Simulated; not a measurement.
# PtS2 monolayer (2H): phonon inputs changed

Wanted: the effect of changed and faulty phonon settings on PtS2 monolayer (2H).

Method: DFT PBE, scalar-relativistic, plane waves, PAW; PAW set soft_1.

Report form: the programs' logs are mostly left out.

## Step 1: The starting structure

The cell holds 3 atoms: 1 Pt and 2 S. Cell: a = 3.487 Å, b = 3.487 Å, c = 30.000 Å, α = 90.0°, β = 90.0°, γ = 120.0°. It derives from PtS2. Vacuum lies along c.

## Step 2: Zone-centre response

The cell comes from relaxations at this level that are not shown. The zone centre comes first: it holds the modes that light can see, as far as symmetry allows. No field response is asked, since the mesh shows no gap.

input.yaml

```yaml
crystal:
  lattice:
    - [3.4867210453, 0.0, 0.0]
    - [-1.7433605227, 3.0195890011, 0.0]
    - [0.0, 0.0, 30.0]
  atoms:
    - { symbol: Pt, position: [0.3333333333, 0.6666666667, 0.3333333333] }
    - { symbol: S, position: [0.6666666667, 0.3333333333, 0.3795907371] }
    - { symbol: S, position: [0.6666666667, 0.3333333333, 0.2870759295] }
  periodic: [true, true, false]
kpoints:
  mp_grid: { grid: [18, 18, 1] }
hamiltonian:
  xc: pbe
  pseudopotentials: { kind: paw, paw: { folder: soft_1 } }
scf:
  occupations: { method: methfessel_paxton, width: 0.2 }
output:
  eigenvalues: true
phonons:
  method: dfpt
```

Launch:

```
$ dft run input.yaml --threads 4 --pin off --max-ram 16384MiB --backend cpu --events-out ev --progress --plain --runs-dir out
```

Run time: 2.9 min. Hardware: 4 threads of Arm Neoverse N1, shared host; peak memory 1.9 GiB; 11 min of CPU time.

Numbers from this step:

- gap on the k-mesh: 0 eV
- sum-rule residual before enforcement: 1.78e-5 eV/Å²
- point group: -6m2
- area per atom: 3.509 Å²
- highest optical mode at the zone centre (no LO-TO term): 306.7 cm⁻¹
- lowest optical zone-centre mode: -65.03 cm⁻¹

Patterns of degenerate modes are one choice out of their space. The modes at Γ (shares of kinetic energy by element, %) (negative means imaginary):

```
mode  frequency (cm⁻¹)  symmetry  Pt %  S %
   1             -65.0        E'    25   75
   2             -65.0        E'    25   75
   3               0.0  acoustic    75   25
   4               0.0  acoustic    75   25
   5               0.0  acoustic    75   25
   6              82.4      A2''    25   75
   7             127.1       E''     0  100
   8             127.1       E''     0  100
   9             306.7       A1'     0  100
```

Displacements in mode 1 (-65.0 cm⁻¹), the largest set to 1:
```
Pt1 -0.33  0.00  0.00
S2   1.00  0.00  0.00
S3   1.00  0.00  0.00
```

Displacements in mode 9 (306.7 cm⁻¹), the largest set to 1:
```
Pt1  0.00  0.00  0.00
S2   0.00  0.00 -1.00
S3   0.00  0.00  1.00
```

Before it was imposed, the acoustic sum rule was missed by 1.8e-5 eV/Å². Small misses are needed for a sound result but don't prove that mesh and cutoff are converged. The lowest optical mode is imaginary, 65.0i cm⁻¹, so the energy falls along it.

## Step 3: Phonons on a q mesh

Stability and thermal properties need the whole zone. Linear response on a 6×6×1 q mesh gives force constants as far as a supercell of that size would.

input.yaml: that of step 2 with these lines changed.

```diff
@@ -21 +21,10 @@
   method: dfpt
+  qmesh: [6, 6, 1]
+  temperatures: { t_max: 1000, t_step: 50 }
+  qpath:
+    path:
+      - [0.0, 0.0, 0.0]
+      - [0.5, 0.0, 0.0]
+      - [0.33333333, 0.33333333, 0.0]
+      - [0.0, 0.0, 0.0]
+    npoints: 10
```

Wall time 41 min (4 threads); peak memory 3.9 GiB.

Numbers from this step:

- sum-rule residual before enforcement: 1.18e-4 eV/Å²
- lowest frequency on the path: -129.4 cm⁻¹
- highest frequency on the path or at a solved wavevector: 306.7 cm⁻¹
- lowest mode on the q mesh (acoustic modes at Γ apart): -116.1 cm⁻¹

Frequencies (cm⁻¹) solved at each irreducible wavevector; negative means imaginary. Frequencies by wavevector, by row:

```
q in reciprocal lattice units  star  mode 1  mode 2  mode 3  mode 4  mode 5  mode 6  mode 7  mode 8  mode 9
                        0 0 0     1     -65     -65       0       0       0    82.4   127.1   127.1   306.7
                   0 0.1667 0     6  -115.7   -84.9   -82.1    17.4    34.6      66    78.1   156.1   301.5
                   0 0.3333 0     6     -69   -58.2      51    54.1    94.7   136.9   172.2   195.1   283.1
                     0 -0.5 0     3    47.2    71.5    77.4   103.2   156.6   177.2   195.8     222   266.3
              0.1667 0.1667 0     6  -116.1   -62.2    33.8    53.6    76.4   113.1   143.9   193.4   289.1
              0.1667 0.3333 0    12     -43    54.7    64.6   105.1   141.4   176.3   205.3   216.2   273.3
              0.3333 0.3333 0     2  -105.2    41.1    66.6   129.6     131   178.8   217.5   236.1   268.9
```

Symmetry leaves 7 wavevectors to solve. The lowest mode among them, the acoustic zeros apart, lies at q = (0.167, 0.167, 0) and is imaginary, 116.1i cm⁻¹, so the energy falls along it. Between them the interpolated path dips to 129i cm⁻¹.

## Step 4: Test: a smaller cell

The change under test: a smaller cell. A smaller cell should stiffen most modes. Against the base run the input also has a 2×2×1 q mesh and a cap on SCF iterations.

input.yaml: that of step 3 with these lines changed.

```diff
@@ -2,5 +2,5 @@
   lattice:
-    - [3.4867210453, 0.0, 0.0]
-    - [-1.7433605227, 3.0195890011, 0.0]
-    - [0.0, 0.0, 30.0]
+    - [3.312384993, 0.0, 0.0]
+    - [-1.6561924965, 2.868609551, 0.0]
+    - [0.0, 0.0, 28.5]
   atoms:
@@ -17,2 +17,3 @@
   occupations: { method: methfessel_paxton, width: 0.2 }
+  max_iter: 70
 output:
@@ -21,3 +22,3 @@
   method: dfpt
-  qmesh: [6, 6, 1]
+  qmesh: [2, 2, 1]
   temperatures: { t_max: 1000, t_step: 50 }
```

The job ended after 4.5 min (4 threads; peak memory 1.5 GiB).

The run finished. A setting was moved off its sound value on purpose, so it serves as a test and not as the result.

The fault put into the input: a cell 5 % too short on each side.

## Step 5: Test: first element's mass doubled

The change under test: first element's mass doubled. Force constants stay, and frequencies scale with the masses. Against the base run the input also has a 2×2×1 q mesh.

input.yaml: that of step 4 with these lines changed.

```diff
@@ -2,5 +2,5 @@
   lattice:
-    - [3.312384993, 0.0, 0.0]
-    - [-1.6561924965, 2.868609551, 0.0]
-    - [0.0, 0.0, 28.5]
+    - [3.4867210453, 0.0, 0.0]
+    - [-1.7433605227, 3.0195890011, 0.0]
+    - [0.0, 0.0, 30.0]
   atoms:
@@ -17,3 +17,2 @@
   occupations: { method: methfessel_paxton, width: 0.2 }
-  max_iter: 70
 output:
@@ -31 +30,2 @@
     npoints: 10
+  masses: [{ species: Pt, mass: 390.168 }]
```

Elapsed: 6.2 min, on 4 threads; peak memory 1.7 GiB; 24 min of CPU time.

Numbers from this step:

| Quantity | Value |
| --- | --- |
| lowest frequency on the path | -60.87 cm⁻¹ |
| lowest optical zone-centre mode | -60.87 cm⁻¹ |
| lowest mode on the q mesh (acoustic modes at Γ apart) | -60.87 cm⁻¹ |

Frequencies (cm⁻¹) solved at each irreducible wavevector; negative means imaginary. Frequencies by wavevector, by row:

```
q in reciprocal lattice units  star  mode 1  mode 2  mode 3  mode 4  mode 5  mode 6  mode 7  mode 8  mode 9
                        0 0 0     1   -60.9   -60.9       0       0       0    77.1   127.1   127.1   306.7
                     0 -0.5 0     3    33.6    51.6    56.8   103.2   150.9   175.8   195.8   220.1   263.5
```

With first element's mass doubled the modes at Γ move by up to 5.3 cm⁻¹.

## Step 6: Test: shifted k mesh

The change under test: shifted k mesh. A shifted mesh samples other points and can lower the symmetry. Against the base run the input also has a 2×2×1 q mesh.

input.yaml: that of step 5 with these lines changed.

```diff
@@ -11,3 +11,3 @@
 kpoints:
-  mp_grid: { grid: [18, 18, 1] }
+  mp_grid: { grid: [18, 18, 1], shift: [0.5, 0.5, 0.5] }
 hamiltonian:
@@ -30,2 +30 @@
     npoints: 10
-  masses: [{ species: Pt, mass: 390.168 }]
```

It took 13 min on 4 threads; peak memory 2.5 GiB; 51 min of CPU time.

This step gave:

```
sum-rule residual before enforcement                    : 2.46e-5 eV/Å²
lowest frequency on the path                            : -68.89 cm⁻¹
highest frequency on the path or at a solved wavevector : 306.9 cm⁻¹
highest optical mode at the zone centre (no LO-TO term) : 306.9 cm⁻¹
lowest optical zone-centre mode                         : -68.89 cm⁻¹
lowest mode on the q mesh (acoustic modes at Γ apart)   : -68.89 cm⁻¹
```

Frequencies (cm⁻¹) solved at each irreducible wavevector; negative means imaginary. Frequencies by wavevector, by row:

```
q in reciprocal lattice units  star  mode 1  mode 2  mode 3  mode 4  mode 5  mode 6  mode 7  mode 8  mode 9
                        0 0 0     1   -68.9   -68.9       0       0       0    86.3   127.5   127.5   306.9
                     0 -0.5 0     2    46.9    71.2    77.5     104   157.1   176.7   195.9   221.7   266.3
                  -0.5 -0.5 0     1    46.9    71.2    77.5     104   157.1   176.7   195.9   221.7   266.3
```

Patterns of degenerate modes are one choice out of their space. The modes at Γ (shares of kinetic energy by element, %) (negative means imaginary):

```
mode  frequency (cm⁻¹)  symmetry  Pt %  S %
   1             -68.9        E'    25   75
   2             -68.9        E'    25   75
   3               0.0  acoustic    75   25
   4               0.0  acoustic    75   25
   5               0.0  acoustic    75   25
   6              86.3      A2''    25   75
   7             127.5       E''     0  100
   8             127.5       E''     0  100
   9             306.9       A1'     0  100
```

With shifted k mesh the modes at Γ move by up to 3.9 cm⁻¹.

## Step 7: Summary of results

```json
{
  "highest optical mode at the zone centre (no LO-TO term), base": "307 cm⁻¹",
  "lowest optical zone-centre mode, base": "-65.0 cm⁻¹",
  "highest optical mode at the zone centre (no LO-TO term), first element's mass doubled": "307 cm⁻¹",
  "lowest optical zone-centre mode, first element's mass doubled": "-60.9 cm⁻¹",
  "highest optical mode at the zone centre (no LO-TO term), shifted k mesh": "307 cm⁻¹",
  "lowest optical zone-centre mode, shifted k mesh": "-68.9 cm⁻¹"
}
```

Of the tests that ran, the largest move (237.3 cm⁻¹) comes with a smaller cell. With a smaller cell the modes at Γ move by up to 237.3 cm⁻¹, and the result is not to be trusted. With first element's mass doubled the modes at Γ move by up to 5.3 cm⁻¹. With shifted k mesh the modes at Γ move by up to 3.9 cm⁻¹. The base run itself has imaginary modes: it ran to its end, but the structure is not a minimum. With no gap, or one that is small against the smearing, the frequencies hang on the k mesh and the smearing, most of all near Kohn anomalies. In a sheet or slab the interpolated bending branch near Γ is rough, since the rotational sum rule isn't imposed. A semilocal functional can close a gap that the real compound would have, so the metallic treatment may be an artefact of the level. Spin-orbit coupling is left out, which can matter for the heavy elements here. A phonon run warned that its eigensolver left some bands unconverged in a pass. The starting cell was built on a prototype and not taken from a measurement. These are harmonic frequencies at zero temperature: anharmonic shifts, linewidths and thermal expansion are left out.

[Logs are printed without paths, hosts, clocks, repeated set-up lines and the standing remarks that a program may print on its own settings, such as how far it seeks lower states.]

[Hosts, paths, dates, database ids (printed as entryN), source tags and the programs' standing remarks are cut or masked in the printed files.]
